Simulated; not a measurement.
Entries from a set of simulations; values are calculated unless marked as measured. Some values are withheld and marked by numbers in brackets.

```xyz
14
Lattice="2.556 0.000 0.000 0.000 3.615 0.000 0.000 0.000 21.969" Properties=species:S:1:pos:R:3 subject="Angle-resolved view of the (110) face of zinc-blende BN (14-atom slab)" method="DFT, PBEsol, plane-wave PAW, scalar-relativistic; PAW set soft_1" program="unnamed code" settings_of_one_run="cutoff 420 eV, 10×8×1 k-mesh, Fermi-Dirac occupations, smearing width 0.02 eV, photon energies (21.2, 40.8, 250, 1486.7, 8047.8) eV, gaussian fwhm 0.35 eV, lorentzian fwhm at zero 0.1 eV, lorentzian slope 0.05 eV per eV, sample temperature 77 K, light unpolarised, analyser angle 90 deg from the beam (unpolarised) or the polarisation (linear), emission gaussian fwhm 0.3 eV, DOS method Gaussian, spectral half width 0.1 eV, supercell matrix ([1, 0, 0], [0, 1, 0], [0, 0, 1]), primitive lattice ([2.556191, 0.0, 0.0], [0.0, 3.615, 0.0], [0.0, 0.0, 21.968573]) Å, paw, PAW set soft 1" cost="2 runs, 1.8 min in all on 4 threads of Intel Xeon at 2.50GHz (Skylake/Cascade Lake), shared host (the runs of this entry)" notes="The program’s warnings: xc potential rough in thin density. The affinity uses the Kohn–Sham gap, which is too small, so the true affinity is lower and the true ionisation potential usually higher." ionisation_potential="[1]" electron_affinity_kohn_sham="[2]" states_held_at_the_top="-0.71 eV at X (47 % on each face)"
N     1.278    0.843   14.808
B     0.000    0.180   14.595
B     1.278    1.809   13.591
N     2.556    2.686   13.571
B     0.000    0.000   12.262
N     1.278    0.904   12.262
B     1.278    1.808   10.984
N     2.556    2.711   10.984
B     0.000    0.000    9.706
N     1.278    0.904    9.706
B     1.278    1.809    8.377
N     2.556    2.686    8.398
B     0.000    0.180    7.374
N     1.278    0.843    7.160
```

**Question.** What are the withheld values?

[1] ionisation potential (BN): 6.67 eV. The valence top of the (110) face of zinc-blende BN (14-atom slab) lies 6.67 eV below the vacuum and the lowest empty level 4.48 eV.
[2] electron affinity (Kohn–Sham) (BN): 4.48 eV. The valence top of the (110) face of zinc-blende BN (14-atom slab) lies 6.67 eV below the vacuum and the lowest empty level 4.48 eV.

[Logs are printed without paths, hosts, clocks, repeated set-up lines and the standing remarks that a program may print on its own settings, such as how far it seeks lower states.]

[Hosts, paths, dates, database ids (printed as entryN), source tags and the programs' standing remarks are cut or masked in the printed files.]

[Maps of the electrostatic potential energy from the program leave out the sawtooth potential of an applied field or a dipole correction, so their vacuum need not be flat; work functions include it.]
